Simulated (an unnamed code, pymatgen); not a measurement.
## Powder indexing, worked

A single-phase powder gives the lines below with neutrons of λ = 1.494 Å. It contains Ta, Na and Li. Its calculated density is 4.09 g/cm³.

The pattern is calculated, not measured: kinematic powder neutron diffraction, constant wavelength, bound coherent scattering lengths of natural elements, Lorentz factor 1/(sin² θ cos θ), nuclear scattering alone (pymatgen; no thermal factor). Listed are lines of intensity 2 or more between 5° and 75°.

2θ in degrees (relative intensity): 19.489 (4.6), 21.895 (41), 22.381 (100), 34.094 (17), 38.702 (4.4), 40.889 (76), 41.168 (32), 44.646 (13), 52.518 (2.6), 54.486 (40), 57.345 (52), 60.537 (12), 61.031 (6.2), 64.111 (3.9), 65.656 (35), 71.338 (10), 71.793 (4.9)

**Task.** Index the lines, give the cell and say what the absences tell of the space group.

A cell with hexagonal axes accounts for every line: 1/d² = 4(h² + hk + k²)/(3a²) + l²/c². Least squares over the listed lines gives 4/(3a²) = 0.051339 and 1/c² = 0.016159 Å⁻².

```
2θ (°)  1/d² obs  hkl  1/d² calc
19.489   0.05134  100    0.05134
21.895   0.06463  002    0.06464
22.381   0.06750  101    0.06750
34.094   0.15401  110    0.15402
38.702   0.19676  103    0.19677
40.889   0.21865  112    0.21865
41.168   0.22152  201    0.22152
44.646   0.25854  004    0.25854
52.518   0.35079  203    0.35079
54.486   0.37553  211    0.37553
57.345   0.41256  114    0.41256
60.537   0.45531  105    0.45531
61.031   0.46206  300    0.46205
64.111   0.50480  213    0.50480
65.656   0.52668  302    0.52669
71.338   0.60932  205    0.60933
71.793   0.61607  220    0.61607
```

Cell: a = 5.0962 Å, c = 7.8668 Å; volume 176.9 Å³.

In the true structure no condition holds for general hkl: the lattice is primitive. Further conditions: hhl: l=2n (conditions on zones mark glide planes, those on rows screw axes). Absences alone leave P31c, P-31c, P6_3mc, P-62c and P6_3/mmc; intensities must choose among them.

The cell's mass is ρV/1.6605 = 436 u, which 2 × NaLi2Ta (217.82 u each) matches.

The structure behind the pattern is NaLi₂Ta in P6_3/mmc (no. 194):

| site | atom | x | y | z |
| --- | --- | --- | --- | --- |
| 2c | Ta | 2/3 | 1/3 | 3/4 |
| 2b | Na | 0 | 0 | 3/4 |
| 4f | Li | 2/3 | 1/3 | 0.4062 |

A made-up structure: cell and coordinates come from a PBE relaxation of a made-up starting structure.

Wall times of the underlying runs (NaLi2Ta), all on 4 threads of Arm Neoverse V1, shared host:

| program | run | level | atoms | k-mesh | cutoff | wall time |
| --- | --- | --- | --- | --- | --- | --- |
| pymatgen | neutron powder pattern | – | – | – | – | 1.4 s |
| unnamed code | cell relaxation | PBE | 8 | 7×7×3 | 420 eV | 13 s |

[Logs are printed without paths, hosts, clocks, repeated set-up lines and the standing remarks that a program may print on its own settings, such as how far it seeks lower states.]

[A formula made up here can match a known compound.]
